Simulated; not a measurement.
# Simulated STM of Cu(110)-(1x2)-H, longbridge site

Aim: Tersoff-Hamann images and vacuum spectra of Cu(110)-(1x2)-H, longbridge site.

Calculated with an electronic-structure code; plane-wave DFT, PBE, built-in PAW, in the first sound run; inputs show where later runs differ.

This is a report of a sequence of runs, with most program output left out.

## Step 1: Starting point

The cell holds 11 atoms: 10 Cu and 1 H. Cell: a = 7.220 Å, b = 2.553 Å, c = 22.605 Å, α = 90.0°, β = 90.0°, γ = 90.0°. Vacuum lies along c.

## Step 2: Relaxing the slab

The structure is relaxed first, because levels and dipoles at a surface follow the positions of the outer atoms.

input.yaml reads:

```yaml
crystal:
  lattice:
    - [7.22, 0.0, 0.0]
    - [0.0, 2.5526554801, 0.0]
    - [0.0, 0.0, 22.6053109602]
  atoms:
    - { symbol: Cu, position: [0.0, 0.0, 0.3760178312] }
    - { symbol: Cu, position: [0.5, 0.0, 0.3760178312] }
    - { symbol: Cu, position: [0.25, 0.5, 0.4324792416] }
    - { symbol: Cu, position: [0.75, 0.5, 0.4324792416] }
    - { symbol: Cu, position: [0.0, 0.0, 0.488940652] }
    - { symbol: Cu, position: [0.5, 0.0, 0.488940652] }
    - { symbol: Cu, position: [0.25, 0.5, 0.5454020625] }
    - { symbol: Cu, position: [0.75, 0.5, 0.5454020625] }
    - { symbol: Cu, position: [0.0, 0.0, 0.6018634729] }
    - { symbol: Cu, position: [0.5, 0.0, 0.6018634729] }
    - { symbol: H, position: [0.25, 0.0, 0.6239821688] }
kpoints:
  mp_grid: { grid: [4, 11, 1] }
hamiltonian:
  xc: pbe
scf:
  occupations: { method: fermi_dirac, width: 0.1 }
  convergence: { dr2_threshold: 1.0e-08 }
efield:
  axis: 3
  dipole_correction: true
  ramp_position: 0.97
  ramp_width: 0.06
relax:
  f_tol: 0.015
  max_steps: 90
  constraints: [{ sites: [0, 1, 2, 3] }]
output:
  write_potential: true
  write_density: true
  volumetric_format: npy
```

Command:

```
dft run input.yaml --threads 4 --pin off --max-ram 6144MiB --backend cpu --events-out ev --progress --plain --runs-dir out
```

It took 44 s on 4 threads of AMD EPYC 9B45 (Zen 5), shared host; peak memory 1.5 GiB.

The steps of the relaxation:

```tsv
step	energy less that of the first step (eV)	largest force component (eV/Å)
1	0.0000	0.6589
2	-0.1272	0.5134
3	-0.2063	0.1372
4	-0.2135	0.0642
5	-0.2170	0.0271
6	-0.2174	0.0042
```

Forces are held to the 4 operations that the run works with; a distortion that breaks them can't arise in this run.

The atoms that moved most (Å):

```tsv
atom	dx	dy	dz	length
H11	0.000	0.000	-0.398	0.398
Cu7	0.000	0.000	0.131	0.131
Cu10	0.084	0.000	-0.049	0.097
Cu9	-0.084	0.000	-0.049	0.097
Cu5	0.016	0.000	-0.019	0.024
Cu6	-0.016	0.000	-0.019	0.024
```

Numbers from this step:

```
energy at zero smearing        : -66263.9714 eV
work function, upper face      : 4.194 eV
work function, lower face      : 4.265 eV
dipole along the normal        : 0.007142 e·Å
step between the vacuum levels : -0.07011 eV
```

The relaxation took 6 steps and lowered the energy by 0.22 eV; the largest force on the free atoms ends at 0.0042 eV/Å.

The work function of the upper face is 4.19 eV.

## Step 3: Images and spectra

This step: plane-wave DFT, PBE, built-in PAW; Tersoff-Hamann images.

In the Tersoff-Hamann model the current follows the density of the states between the Fermi level and the bias, at the tip's place. That density is a faint tail, so the mesh is dense, empty bands are added and converged tightly, and narrow windows give the spectrum.

input.yaml reads:

```yaml
crystal:
  lattice:
    - [7.22, 0.0, 0.0]
    - [0.0, 2.5526554801, 0.0]
    - [0.0, 0.0, 22.6053109602]
  atoms:
    - { symbol: Cu, position: [0.0, 0.0, 0.3760178312] }
    - { symbol: Cu, position: [0.5, 0.0, 0.3760178312] }
    - { symbol: Cu, position: [0.25, 0.5, 0.4324792416] }
    - { symbol: Cu, position: [0.75, 0.5, 0.4324792416] }
    - { symbol: Cu, position: [0.002196805, 0.0, 0.4881192091] }
    - { symbol: Cu, position: [0.497803195, 0.0, 0.4881192091] }
    - { symbol: Cu, position: [0.25, 0.5, 0.551216927] }
    - { symbol: Cu, position: [0.75, 0.5, 0.5454451712] }
    - { symbol: Cu, position: [-0.0116504888, 0.0, 0.59968739] }
    - { symbol: Cu, position: [0.5116504888, 0.0, 0.59968739] }
    - { symbol: H, position: [0.25, 0.0, 0.6063939277] }
kpoints:
  mp_grid: { grid: [8, 24, 1] }
hamiltonian:
  xc: pbe
scf:
  occupations: { method: fermi_dirac, width: 0.05 }
  convergence: { dr2_threshold: 1.0e-09 }
  n_extra_bands: 23
efield:
  axis: 3
  dipole_correction: true
  ramp_position: 0.97
  ramp_width: 0.06
output:
  band_densities:
    - { e_range: [-0.3, 0] }
    - { e_range: [-1.0, 0] }
    - { e_range: [-2.0, 0] }
    - { e_range: [0, 0.3] }
    - { e_range: [0, 1.0] }
    - { e_range: [0, 2.0] }
    - { e_range: [-2.0, -1.8] }
    - { e_range: [-1.8, -1.6] }
    - { e_range: [-1.6, -1.4] }
    - { e_range: [-1.4, -1.2] }
    - { e_range: [-1.2, -1.0] }
    - { e_range: [-1.0, -0.8] }
    - { e_range: [-0.8, -0.6] }
    - { e_range: [-0.6, -0.4] }
    - { e_range: [-0.4, -0.2] }
    - { e_range: [-0.2, 0.0] }
    - { e_range: [0.0, 0.2] }
    - { e_range: [0.2, 0.4] }
    - { e_range: [0.4, 0.6] }
    - { e_range: [0.6, 0.8] }
    - { e_range: [0.8, 1.0] }
    - { e_range: [1.0, 1.2] }
    - { e_range: [1.2, 1.4] }
    - { e_range: [1.4, 1.6] }
    - { e_range: [1.6, 1.8] }
    - { e_range: [1.8, 2.0] }
  band_residual_tolerance: 0.0001
  dos: { projected: true, e_range: [-5, 4] }
  write_potential: true
  write_density: true
  volumetric_format: npy
basis:
  ecutwfc: "600 eV"
```

Elapsed: 79 s, on 4 threads; peak memory 5.7 GiB.

Numbers from this step:

```
energy at zero smearing        : -66264.0260 eV
work function, upper face      : 4.192 eV
work function, lower face      : 4.245 eV
dipole along the normal        : 0.005471 e·Å
decay constant at -0.3 V       : 1.252 Å⁻¹
decay constant at -1 V         : 1.230 Å⁻¹
decay constant at -2 V         : 1.234 Å⁻¹
decay constant at +0.3 V       : 1.255 Å⁻¹
decay constant at +1 V         : 0.9779 Å⁻¹
decay constant at +2 V         : 0.9778 Å⁻¹
step between the vacuum levels : -0.05371 eV
```

Tip height over the top atom over a1 and a2. Constant current at the density 7.025e-06 e/Å^3, sample bias +1 V.

Ten even steps from '_' (4.90 Å) to '@' (5.05 Å):
```
##**++==::..________..::==++**##%%@@@@@@@@@@@@@@@@@@@@@@@@%%
##**++==::..________..::==++**##%%@@@@@@@@@@@@@@@@@@@@@@@@%%
##**++==::..________..::==++**##%%@@@@@@@@@@@@@@@@@@@@@@@@%%
##**++==::..________..::==++**##%%@@@@@@@@@@@@@@@@@@@@@@@@%%
##**++==::..________..::==++**##%%@@@@@@@@@@@@@@@@@@@@@@@@%%
##**++==::..________..::==++**##%%@@@@@@@@@@@@@@@@@@@@@@@@%%
##**++==::..________..::==++**##%%@@@@@@@@@@@@@@@@@@@@@@@@%%
##**++==::..________..::==++**##%%@@@@@@@@@@@@@@@@@@@@@@@@%%
##**++==::..________..::==++**##%%@@@@@@@@@@@@@@@@@@@@@@@@%%
##**++==::..________..::==++**##%%@@@@@@@@@@@@@@@@@@@@@@@@%%
##**++==::..________..::==++**##%%@@@@@@@@@@@@@@@@@@@@@@@@%%
##**++==::..________..::==++**##%%@@@@@@@@@@@@@@@@@@@@@@@@%%
##**++==::..________..::==++**##%%@@@@@@@@@@@@@@@@@@@@@@@@%%
##**++==::..________..::==++**##%%@@@@@@@@@@@@@@@@@@@@@@@@%%
##**++==::..________..::==++**##%%@@@@@@@@@@@@@@@@@@@@@@@@%%
##**++==::..________..::==++**##%%@@@@@@@@@@@@@@@@@@@@@@@@%%
##**++==::..________..::==++**##%%@@@@@@@@@@@@@@@@@@@@@@@@%%
##**++==::..________..::==++**##%%@@@@@@@@@@@@@@@@@@@@@@@@%%
##**++==::..________..::==++**##%%@@@@@@@@@@@@@@@@@@@@@@@@%%
##**++==::..________..::==++**##%%@@@@@@@@@@@@@@@@@@@@@@@@%%
##**++==::..________..::==++**##%%@@@@@@@@@@@@@@@@@@@@@@@@%%
##**++==::..________..::==++**##%%@@@@@@@@@@@@@@@@@@@@@@@@%%
##**++==::..________..::==++**##%%@@@@@@@@@@@@@@@@@@@@@@@@%%
##**++==::..________..::==++**##%%@@@@@@@@@@@@@@@@@@@@@@@@%%
```
Columns: a1 from 0 to 0.967; rows upwards: a2 from 0 to 0.958.

Tip height over the top atom over a1 and a2. Constant current at the density 1.064e-03 e/Å^3, sample bias +2 V.

Values in Å, 12 rows by 16 columns, each cell a mean:
```
3.13 3.06 2.92 2.76 2.71 2.83 2.99 3.10 3.14 3.10 3.01 2.91 2.88 2.96 3.06 3.13
3.13 3.06 2.92 2.76 2.71 2.83 2.99 3.10 3.14 3.10 3.01 2.91 2.88 2.95 3.06 3.13
3.13 3.05 2.91 2.75 2.70 2.82 2.99 3.10 3.14 3.10 3.01 2.91 2.88 2.95 3.06 3.13
3.12 3.05 2.91 2.75 2.70 2.82 2.98 3.10 3.13 3.10 3.01 2.90 2.87 2.95 3.05 3.12
3.12 3.05 2.91 2.74 2.69 2.82 2.98 3.09 3.13 3.10 3.00 2.90 2.87 2.95 3.05 3.12
3.12 3.05 2.91 2.74 2.69 2.81 2.98 3.09 3.13 3.09 3.00 2.90 2.87 2.94 3.05 3.12
3.12 3.05 2.91 2.74 2.69 2.82 2.98 3.09 3.13 3.10 3.00 2.90 2.87 2.94 3.05 3.12
3.12 3.05 2.91 2.75 2.70 2.82 2.98 3.09 3.13 3.10 3.01 2.90 2.87 2.95 3.05 3.12
3.13 3.05 2.91 2.75 2.70 2.82 2.99 3.10 3.13 3.10 3.01 2.90 2.87 2.95 3.06 3.12
3.13 3.06 2.92 2.76 2.71 2.83 2.99 3.10 3.14 3.10 3.01 2.91 2.88 2.95 3.06 3.13
3.13 3.06 2.92 2.76 2.71 2.83 2.99 3.10 3.14 3.10 3.01 2.91 2.88 2.95 3.06 3.13
3.13 3.06 2.92 2.76 2.71 2.83 2.99 3.10 3.14 3.11 3.01 2.91 2.88 2.96 3.06 3.13
```
Columns: a1 from 0 to 0.967; rows upwards: a2 from 0 to 0.958.

Tip height over the top atom over a1 and a2. Constant current at the density 1.424e-07 e/Å^3, sample bias -0.3 V.

Values in Å, 12 rows by 16 columns, each cell a mean:
```
5.02 4.93 4.81 4.70 4.67 4.74 4.86 4.97 5.05 5.10 5.12 5.13 5.13 5.13 5.11 5.08
5.02 4.93 4.81 4.70 4.67 4.74 4.86 4.97 5.05 5.10 5.12 5.13 5.13 5.13 5.11 5.08
5.02 4.92 4.80 4.69 4.66 4.74 4.86 4.97 5.05 5.10 5.12 5.13 5.13 5.13 5.11 5.08
5.02 4.92 4.80 4.69 4.66 4.74 4.86 4.97 5.05 5.10 5.12 5.13 5.13 5.12 5.11 5.08
5.02 4.92 4.80 4.69 4.66 4.74 4.86 4.97 5.05 5.10 5.12 5.13 5.13 5.12 5.11 5.08
5.02 4.92 4.80 4.69 4.66 4.73 4.86 4.97 5.05 5.10 5.12 5.13 5.13 5.12 5.11 5.08
5.02 4.92 4.80 4.69 4.66 4.73 4.86 4.97 5.05 5.10 5.12 5.13 5.13 5.12 5.11 5.08
5.02 4.92 4.80 4.69 4.66 4.74 4.86 4.97 5.05 5.10 5.12 5.13 5.13 5.12 5.11 5.08
5.02 4.92 4.80 4.69 4.66 4.74 4.86 4.97 5.05 5.10 5.12 5.13 5.13 5.13 5.11 5.08
5.02 4.93 4.81 4.70 4.67 4.74 4.86 4.97 5.05 5.10 5.12 5.13 5.13 5.13 5.11 5.08
5.02 4.93 4.81 4.70 4.67 4.74 4.86 4.97 5.05 5.10 5.12 5.13 5.13 5.13 5.11 5.08
5.02 4.93 4.81 4.70 4.67 4.74 4.86 4.97 5.05 5.10 5.12 5.13 5.13 5.13 5.11 5.08
```
Columns: a1 from 0 to 0.967; rows upwards: a2 from 0 to 0.958.

Tip height over the top atom over a1 and a2. Constant current at the density 6.603e-07 e/Å^3, sample bias -1 V.

Ten even steps from '_' (4.69 Å) to '@' (5.14 Å):
```
##**++==--..________..--==++**##%%%%@@@@@@@@@@@@@@@@@@@@%%%%
##**++==--..________..--==++**##%%%%@@@@@@@@@@@@@@@@@@@@%%%%
##**++==--..________..--==++**##%%%%@@@@@@@@@@@@@@@@@@@@%%%%
##**++==--..________..--==++**##%%%%@@@@@@@@@@@@@@@@@@@@%%%%
##**++==--..________..--==++**##%%%%@@@@@@@@@@@@@@@@@@@@%%%%
##**++==--..________..--==++**##%%%%@@@@@@@@@@@@@@@@@@@@%%%%
##**++==::..________..::==++**##%%%%@@@@@@@@@@@@@@@@@@@@%%%%
##**++==::..________..::==++**##%%%%@@@@@@@@@@@@@@@@@@@@%%%%
##**++==::..________..::==++**##%%%%@@@@@@@@@@@@@@@@@@@@%%%%
##**++==::..________..::==++**##%%%%@@@@@@@@@@@@@@@@@@@@%%%%
##**++==::..________..::==++**##%%%%@@@@@@@@@@@@@@@@@@@@%%%%
##**++==::..________..::==++**##%%%%@@@@@@@@@@@@@@@@@@@@%%%%
##**++==::..________..::==++**##%%%%@@@@@@@@@@@@@@@@@@@@%%%%
##**++==::..________..::==++**##%%%%@@@@@@@@@@@@@@@@@@@@%%%%
##**++==::..________..::==++**##%%%%@@@@@@@@@@@@@@@@@@@@%%%%
##**++==::..________..::==++**##%%%%@@@@@@@@@@@@@@@@@@@@%%%%
##**++==::..________..::==++**##%%%%@@@@@@@@@@@@@@@@@@@@%%%%
##**++==--..________..--==++**##%%%%@@@@@@@@@@@@@@@@@@@@%%%%
##**++==--..________..--==++**##%%%%@@@@@@@@@@@@@@@@@@@@%%%%
##**++==--..________..--==++**##%%%%@@@@@@@@@@@@@@@@@@@@%%%%
##**++==--..________..--==++**##%%%%@@@@@@@@@@@@@@@@@@@@%%%%
##**++==--..________..--==++**##%%%%@@@@@@@@@@@@@@@@@@@@%%%%
##**++==--..________..--==++**##%%%%@@@@@@@@@@@@@@@@@@@@%%%%
##**++==--..________..--==++**##%%%%@@@@@@@@@@@@@@@@@@@@%%%%
```
Columns: a1 from 0 to 0.967; rows upwards: a2 from 0 to 0.958.

Density over a1 and a2. Constant height 5 Å over the top atom, sample bias -2 V.

Values in units of 1e-6 e/Å³, 12 rows by 16 columns, each cell a mean:
```
1.6 1.4 1.2 1.1 1.0 1.1 1.3 1.5 1.6 1.7 1.8 1.8 1.8 1.8 1.8 1.7
1.6 1.4 1.2 1.1 1.0 1.1 1.3 1.5 1.6 1.7 1.8 1.8 1.8 1.8 1.8 1.7
1.6 1.4 1.2 1.1 1.0 1.1 1.3 1.5 1.6 1.7 1.8 1.8 1.8 1.8 1.8 1.7
1.5 1.4 1.2 1.0 1.0 1.1 1.3 1.5 1.6 1.7 1.8 1.8 1.8 1.8 1.8 1.7
1.5 1.4 1.2 1.0 1.0 1.1 1.3 1.4 1.6 1.7 1.8 1.8 1.8 1.8 1.8 1.7
1.5 1.4 1.2 1.0 1.0 1.1 1.3 1.4 1.6 1.7 1.8 1.8 1.8 1.8 1.8 1.7
1.5 1.4 1.2 1.0 1.0 1.1 1.3 1.4 1.6 1.7 1.8 1.8 1.8 1.8 1.8 1.7
1.5 1.4 1.2 1.0 1.0 1.1 1.3 1.4 1.6 1.7 1.8 1.8 1.8 1.8 1.8 1.7
1.5 1.4 1.2 1.0 1.0 1.1 1.3 1.5 1.6 1.7 1.8 1.8 1.8 1.8 1.8 1.7
1.6 1.4 1.2 1.1 1.0 1.1 1.3 1.5 1.6 1.7 1.8 1.8 1.8 1.8 1.8 1.7
1.6 1.4 1.2 1.1 1.0 1.1 1.3 1.5 1.6 1.7 1.8 1.8 1.8 1.8 1.8 1.7
1.6 1.4 1.2 1.1 1.0 1.1 1.3 1.5 1.6 1.7 1.8 1.8 1.8 1.8 1.8 1.7
```
Columns: a1 from 0 to 0.967; rows upwards: a2 from 0 to 0.958.

Local density of states 4 A over the top atom against energy, zero at the Fermi level; values in e/(Å³ eV):

```tsv
energy (eV)	mean over the cell	over H (atom 11)	over Cu (atom 9)
-1.90	8.5e-6	8.0e-6	9.8e-6
-1.70	3.5e-6	3.2e-6	4.4e-6
-1.50	3.5e-6	3.7e-6	4.5e-6
-1.30	1.5e-5	1.6e-5	1.7e-5
-1.10	2.0e-5	9.5e-6	2.2e-5
-0.90	1.4e-5	6.6e-6	1.6e-5
-0.70	6.8e-6	3.6e-6	7.5e-6
-0.50	7.5e-6	3.3e-6	8.6e-6
-0.30	5.1e-6	2.3e-6	6.1e-6
-0.10	6.0e-6	2.6e-6	6.7e-6
0.10	4.9e-6	1.8e-6	5.6e-6
0.30	1.9e-5	1.6e-5	2.0e-5
0.50	9.4e-5	7.9e-5	9.9e-5
0.70	7.7e-5	6.4e-5	8.1e-5
0.90	6.1e-5	3.6e-5	7.1e-5
1.10	9.5e-5	6.9e-5	1.1e-4
1.30	8.7e-5	5.5e-5	1.1e-4
1.50	1.0e-4	8.5e-5	1.2e-4
1.70	1.5e-4	1.1e-4	1.9e-4
1.90	9.5e-5	5.7e-5	1.3e-4
```

States from -0.3 to 0 eV. Planar mean of the window's density against height over the top atom:

```tsv
height over the top atom (Å)	planar mean of the window's density (e/Å³)
1.50	7.3e-4
1.75	4.1e-4
2.00	2.3e-4
2.25	1.3e-4
2.50	7.1e-5
2.75	3.9e-5
3.00	2.1e-5
3.25	1.1e-5
3.50	6.2e-6
3.75	3.3e-6
4.00	1.8e-6
4.25	9.5e-7
4.50	5.0e-7
4.75	2.7e-7
5.00	1.4e-7
5.25	7.6e-8
5.50	4.0e-8
5.75	2.1e-8
6.00	1.1e-8
6.25	6.1e-9
6.50	3.3e-9
6.75	1.8e-9
7.00	9.5e-10
```

Projected DOS per atom over height of the atomic layer and energy from the Fermi level. Layers: Cu2 Cu2 Cu2 Cu2 Cu2H from below.

Ten even steps from '0' (0.05 states/eV) to '9' (6.44 states/eV), each cell a mean:
```
00000
00000
00000
00000
00000
00000
00000
00000
00000
00000
00000
00000
10000
95433
85546
54434
55653
35452
13241
13340
01230
00110
```
Columns: height of the atomic layer (Å) from 8.5 to 13.6 (not evenly spaced); rows upwards: energy from the Fermi level (eV) from -4.97 to 3.92.

Band density in the ca plane at fractional y = 0.000, with atoms of Cu and H within 0.2 Å of it.

Values in units of 1e-2 Å⁻³, 10 rows by 16 columns, each cell a mean:
```
0.0 0.2 1.9 1.8 0.3 3.1 0.5 2.0 3.0 0.2 0.0 0.0 0.0 0.0 0.0 0.0
0.0 0.1 0.5 0.4 0.3 0.4 0.4 0.5 0.6 0.1 0.0 0.0 0.0 0.0 0.0 0.0
0.0 0.1 0.4 0.4 0.3 0.3 0.4 0.4 0.4 0.1 0.0 0.0 0.0 0.0 0.0 0.0
0.0 0.1 0.6 0.5 0.3 0.4 0.4 0.6 0.8 0.2 0.0 0.0 0.0 0.0 0.0 0.0
0.0 0.2 2.8 3.3 0.4 5.8 0.6 2.7 4.2 0.2 0.0 0.0 0.0 0.0 0.0 0.0
0.0 0.2 1.7 2.1 0.4 3.7 0.5 1.1 1.8 0.2 0.0 0.0 0.0 0.0 0.0 0.0
0.0 0.1 0.5 0.5 0.4 0.4 0.3 0.3 0.7 0.1 0.0 0.0 0.0 0.0 0.0 0.0
0.0 0.1 0.4 0.5 0.5 0.3 0.2 0.5 1.6 0.1 0.0 0.0 0.0 0.0 0.0 0.0
0.0 0.1 0.5 0.5 0.4 0.5 0.3 0.3 0.5 0.1 0.0 0.0 0.0 0.0 0.0 0.0
0.0 0.2 2.7 3.5 0.4 6.3 0.6 1.9 3.1 0.2 0.0 0.0 0.0 0.0 0.0 0.0
```
Columns run along c (16.0 Å, from fractional 0.25 to 0.96 of the cell), rows up along a (7.2 Å). Atoms in or near the plane, at fractional coordinates: Cu at (0.38, 0.00), Cu at (0.38, 0.50), Cu at (0.49, 0.00), Cu at (0.49, 0.50), Cu at (0.60, 0.99), Cu at (0.60, 0.51), H at (0.61, 0.25).

Band density in the ca plane at fractional y = 0.000, with atoms of Cu and H within 0.2 Å of it.

Ten steps, logarithmic in the rise over the least value, from '0' (0.00 Å⁻³) to '9' (0.64 Å⁻³), each cell a mean:
```
00011347862114786311489632100000000000000000
00001234431112333211356432100000000000000000
00001223221112222222233321100000000000000000
00001122222111222222222221000000000000000000
00000112222111222222222211000000000000000000
00001122222111222222222221000000000000000000
00001223221112222222233321100000000000000000
00001234432112343211356432100000000000000000
00011347862114786311489632100000000000000000
00011348973124897311489632100000000000000000
00001245652123665211256421100000000000000000
00001233321112222211122221000000000000000000
00001122222222222211123321000000000000000000
00000112222222222221245421000000000000000000
00000112222222222221245421000000000000000000
00001122222222222211123321000000000000000000
00001233321112222211122221000000000000000000
00001245642123564211256421100000000000000000
00011348973124897311489632100000000000000000
```
Columns run along c (16.0 Å, from fractional 0.25 to 0.96 of the cell), rows up along a (7.2 Å). Atoms in or near the plane, at fractional coordinates: Cu at (0.38, 0.00), Cu at (0.38, 0.50), Cu at (0.49, 0.00), Cu at (0.49, 0.50), Cu at (0.60, 0.99), Cu at (0.60, 0.51), H at (0.61, 0.25).

(Part 1 of 2 ends here.)

[Logs are printed without paths, hosts, clocks, repeated set-up lines and the standing remarks that a program may print on its own settings, such as how far it seeks lower states.]

[Hosts, paths, dates, database ids (printed as entryN), source tags and the programs' standing remarks are cut or masked in the printed files.]
